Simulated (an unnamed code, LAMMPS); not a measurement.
# Liquid aqueous KCl at 333 K (200 atoms): from LDA to hybrid functionals, part 4 of 4

What does exact exchange change in liquid aqueous KCl at 333 K (200 atoms)?

unnamed code; Kohn-Sham DFT, PBE, PAW (set soft_2), plane waves.

The cell: 62 O, 124 H, 7 K and 7 Cl. The network of contacts between molecules at the start is that of the classical potential that made the cell. The functional has no dispersion term. Sampling is at Γ alone, for a cell whose shortest periodic width is 13 Å.

So far, density (g/cm³): step 12 (the reference in detail) 1.20.

## 13. Structure statistics

Bonds and neighbours are counted at the geometry of the runs.

Density 1.20 g/cm³, 11.36 Å³ an atom.

g(r), total and by pair (bins of 0.2 Å):

| r (Å) | total | H-H | H-O | H-Cl | H-K | O-O | O-Cl |
| --- | --- | --- | --- | --- | --- | --- | --- |
| 0.90 | 2.94 | 0.00 | 7.65 | 0.00 | 0.00 | 0.00 | 0.00 |
| 1.10 | 2.67 | 0.00 | 6.95 | 0.00 | 0.00 | 0.00 | 0.00 |
| 1.30 | 0.00 | 0.00 | 0.00 | 0.00 | 0.00 | 0.00 | 0.00 |
| 1.50 | 0.00 | 0.00 | 0.00 | 0.00 | 0.00 | 0.00 | 0.00 |
| 1.70 | 1.46 | 2.76 | 1.04 | 0.00 | 0.00 | 0.00 | 0.00 |
| 1.90 | 0.49 | 0.51 | 0.70 | 0.55 | 0.00 | 0.00 | 0.00 |
| 2.10 | 0.53 | 0.69 | 0.38 | 2.77 | 0.00 | 0.00 | 0.00 |
| 2.30 | 0.69 | 1.13 | 0.42 | 2.18 | 0.00 | 0.00 | 0.00 |
| 2.50 | 0.56 | 1.08 | 0.26 | 0.83 | 0.00 | 0.07 | 0.00 |
| 2.70 | 0.78 | 0.76 | 0.45 | 0.28 | 0.30 | 2.12 | 0.00 |
| 2.90 | 0.91 | 0.85 | 0.79 | 0.37 | 0.87 | 1.35 | 0.95 |
| 3.10 | 1.26 | 0.92 | 1.40 | 0.53 | 1.91 | 1.61 | 3.38 |
| 3.30 | 1.23 | 1.06 | 1.43 | 0.56 | 2.32 | 0.82 | 1.73 |
| 3.50 | 1.23 | 1.07 | 1.35 | 1.61 | 1.89 | 1.25 | 1.01 |
| 3.70 | 1.14 | 1.14 | 1.10 | 1.52 | 1.22 | 1.33 | 0.76 |
| 3.90 | 1.11 | 1.29 | 1.07 | 0.89 | 0.70 | 1.11 | 0.41 |
| 4.10 | 1.02 | 1.05 | 1.01 | 0.74 | 0.81 | 1.07 | 1.50 |
| 4.30 | 0.97 | 0.94 | 1.01 | 1.06 | 0.90 | 0.92 | 1.36 |
| 4.50 | 1.02 | 0.95 | 1.11 | 1.23 | 0.87 | 1.00 | 1.23 |
| 4.70 | 0.95 | 0.97 | 0.96 | 0.84 | 0.90 | 0.83 | 0.93 |
| 4.90 | 0.90 | 0.94 | 0.82 | 1.09 | 0.69 | 0.94 | 0.86 |
| 5.10 | 0.91 | 0.85 | 0.95 | 1.25 | 1.08 | 0.67 | 1.28 |
| 5.30 | 0.97 | 1.06 | 0.87 | 1.23 | 0.86 | 0.95 | 1.04 |
| 5.50 | 0.96 | 0.95 | 0.94 | 1.04 | 1.28 | 0.92 | 1.23 |
| 5.70 | 1.00 | 1.08 | 0.96 | 0.92 | 0.84 | 1.00 | 0.78 |
| 5.90 | 0.96 | 0.89 | 0.93 | 1.13 | 1.23 | 0.99 | 1.38 |
| 6.10 | 1.03 | 0.99 | 1.07 | 0.73 | 1.14 | 1.15 | 1.12 |
| 6.30 | 1.02 | 0.97 | 1.06 | 1.31 | 1.11 | 0.91 | 0.94 |

Bonds by pair of elements; cutoffs follow the first minimum of g(r), held within bounds set by covalent radii, and pairs that aren't listed don't count as bonded:

| pair A-B | cutoff (Å) | bonds | mean length (Å) | spread (Å) | shortest (Å) | B about A | A about B |
| --- | --- | --- | --- | --- | --- | --- | --- |
| H-O | 1.21 | 124 | 1 | 0 | 1 | 1 | 2 |
| O-K | 3.15 | 30 | 2.80 | 0.14 | 2.54 | 0.484 | 4.29 |
| Cl-K | 3.57 | 8 | 3.23 | 0.166 | 2.96 | 1.14 | 1.14 |

The cutoff for O-K falls short of the minimum of g(r), so counts run low and odd coordinations can be artefacts.

How many atoms have how many bonded neighbours:

| element | mean | 0 | 1 | 2 | 3 | 4 | 5 | 6 |
| --- | --- | --- | --- | --- | --- | --- | --- | --- |
| Cl | 1.14 | 2 | 3 | 1 | 1 | 0 | 0 | 0 |
| H | 1 | 0 | 124 | 0 | 0 | 0 | 0 | 0 |
| K | 5.43 | 0 | 0 | 0 | 0 | 0 | 4 | 3 |
| O | 2.48 | 0 | 0 | 35 | 24 | 3 | 0 | 0 |

Hydrogen bonds between water molecules (O–O under 3.5 Å, H–O···O angle under 30°):

| hydrogen bonds to other water | molecules |
| --- | --- |
| 0 | 0 |
| 1 | 8 |
| 2 | 25 |
| 3 | 21 |
| 4 | 7 |
| 5 | 1 |

First shells of the ions:

| ion | count | shell | mean number |
| --- | --- | --- | --- |
| K | 7 | water O within 3.6 A | 5.43 |

The 62 water molecules hold 2.48 hydrogen bonds each to other water on average, with a mean O–O distance of 2.91 Å. Ion shells in this frame: K 5.4 (water O within 3.6 Å).

Local excerpt of 11 atoms (numbers count through the whole input) about O160, picked at random; x, y, z are measured from there.

| atom | x | y | z | distance (Å) | bonds | Löwdin charge (e) | Fx | Fy | Fz (eV/Å) |
| --- | --- | --- | --- | --- | --- | --- | --- | --- | --- |
| O160 | 0.00 | 0.00 | 0.00 | 0.00 | 3 | -0.75 | 0.25 | -0.67 | -0.06 |
| H161 | 0.10 | -0.94 | -0.32 | 1.00 | 1 | 0.38 | -0.54 | 1.15 | 0.35 |
| H162 | -0.83 | 0.40 | -0.39 | 1.00 | 1 | 0.38 | 0.50 | -0.52 | -0.18 |
| O127 | -2.27 | 0.95 | -1.08 | 2.68 | 2 | -0.70 | -0.54 | 0.56 | -0.87 |
| K187 | 2.05 | 1.54 | 0.87 | 2.70 | 5 | 0.82 | -0.20 | -0.17 | -0.16 |
| H146 | 0.70 | -1.63 | -2.04 | 2.71 | 1 | 0.39 | -0.39 | -0.79 | -0.34 |
| H129 | -2.73 | 1.28 | -0.25 | 3.02 | 1 | 0.38 | 0.23 | -0.01 | -0.35 |
| O145 | 0.53 | -2.51 | -1.60 | 3.02 | 2 | -0.69 | -0.14 | 0.18 | 0.10 |
| H12 | -2.00 | -1.58 | 1.77 | 3.10 | 1 | 0.40 | 0.26 | -1.28 | -0.39 |
| H75 | 0.11 | -2.77 | 1.56 | 3.18 | 1 | 0.38 | 0.49 | -0.40 | 0.23 |
| O10 | -1.69 | -2.41 | 1.30 | 3.22 | 2 | -0.68 | -0.57 | 0.70 | 0.25 |

The column of bonds counts only the pairs H-O within 1.21 Å, O-K within 3.15 Å, Cl-K within 3.57 Å; other neighbours, such as metal atoms beside each other in a compound, aren't counted, and periodic images can show an atom twice.

## 14. Outcome

```
free energy per atom                             : -277.5981 eV/atom
pressure                                         : -1.683 GPa
r.m.s. force component                           : 0.5253 eV/Å
gap (highest filled to lowest empty level) : 3.996 eV
wall time of the 7 DFT runs                      : 4.1 min
```

What this shows: In order of size, the gap is 3.70 eV (LDA), 3.96 eV (PBEsol), 4.00 eV (PBE), 4.59 eV (r2SCAN), 5.54 eV (HSE06), 5.74 eV (B3LYP) and 6.30 eV (PBE0). Among the changes of functional, dispersion, potentials or spin set against this reference, functional PBE0 moves the forces most, by 347 meV/Å r.m.s. (66 %). The gap changes by +1.54 eV with HSE06.

Between filled and empty levels lie 4.00 eV (at Γ alone); a semilocal functional tends to put such gaps too low. In a disordered cell it changes from sample to sample and from frame to frame. The 62 water molecules hold 2.48 hydrogen bonds each to other water on average, with a mean O–O distance of 2.91 Å.

**Limits.** The force components of 0.53 eV/Å r.m.s. come partly from thermal motion and partly from the difference between the classical potential and DFT, above all in bond lengths inside molecules. The pressure of -1.7 GPa is that of one thermal frame, in which the classical model's bond lengths enter as well as the volume, without the kinetic term and with the strain of bonds inside molecules.

Measured cost of this study's runs, whether or not they are used above (K7H124Cl7O62, 200 atoms), on shared hosts:

| program | run | level | k-mesh | cutoff | hardware | wall time |
| --- | --- | --- | --- | --- | --- | --- |
| unnamed code | SCF and DOS | PBE | 1×1×1 | 420 eV | 1 × NVIDIA H100 80GB HBM3 with 6 threads of AMD EPYC 7R13 (Zen 3) | 4.5 s |
| unnamed code | SCF and DOS | HSE06 | 1×1×1 | 420 eV | 1 × NVIDIA H100 80GB HBM3 with 6 threads of AMD EPYC 7R13 (Zen 3) | 68 s |
| unnamed code | SCF and DOS | r2SCAN | 1×1×1 | 500 eV | 1 × NVIDIA H100 80GB HBM3 with 6 threads of AMD EPYC 7R13 (Zen 3) | 6.1 s |
| unnamed code | SCF and DOS | LDA | 1×1×1 | 420 eV | 1 × NVIDIA H100 80GB HBM3 with 6 threads of AMD EPYC 7R13 (Zen 3) | 4.1 s |
| unnamed code | SCF and DOS | PBE0 | 1×1×1 | 420 eV | 1 × NVIDIA H100 80GB HBM3 with 6 threads of AMD EPYC 7R13 (Zen 3) | 75 s |
| unnamed code | SCF and DOS | PBEsol | 1×1×1 | 420 eV | 1 × NVIDIA H100 80GB HBM3 with 6 threads of AMD EPYC 7R13 (Zen 3) | 4.2 s |
| unnamed code | SCF and DOS | B3LYP | 1×1×1 | 420 eV | 1 × NVIDIA H100 80GB HBM3 with 6 threads of AMD EPYC 7R13 (Zen 3) | 82 s |

[Logs are printed without paths, hosts, clocks, repeated set-up lines and the standing remarks that a program may print on its own settings, such as how far it seeks lower states.]

[Hosts, paths, dates, database ids (printed as entryN), source tags and the programs' standing remarks are cut or masked in the printed files.]
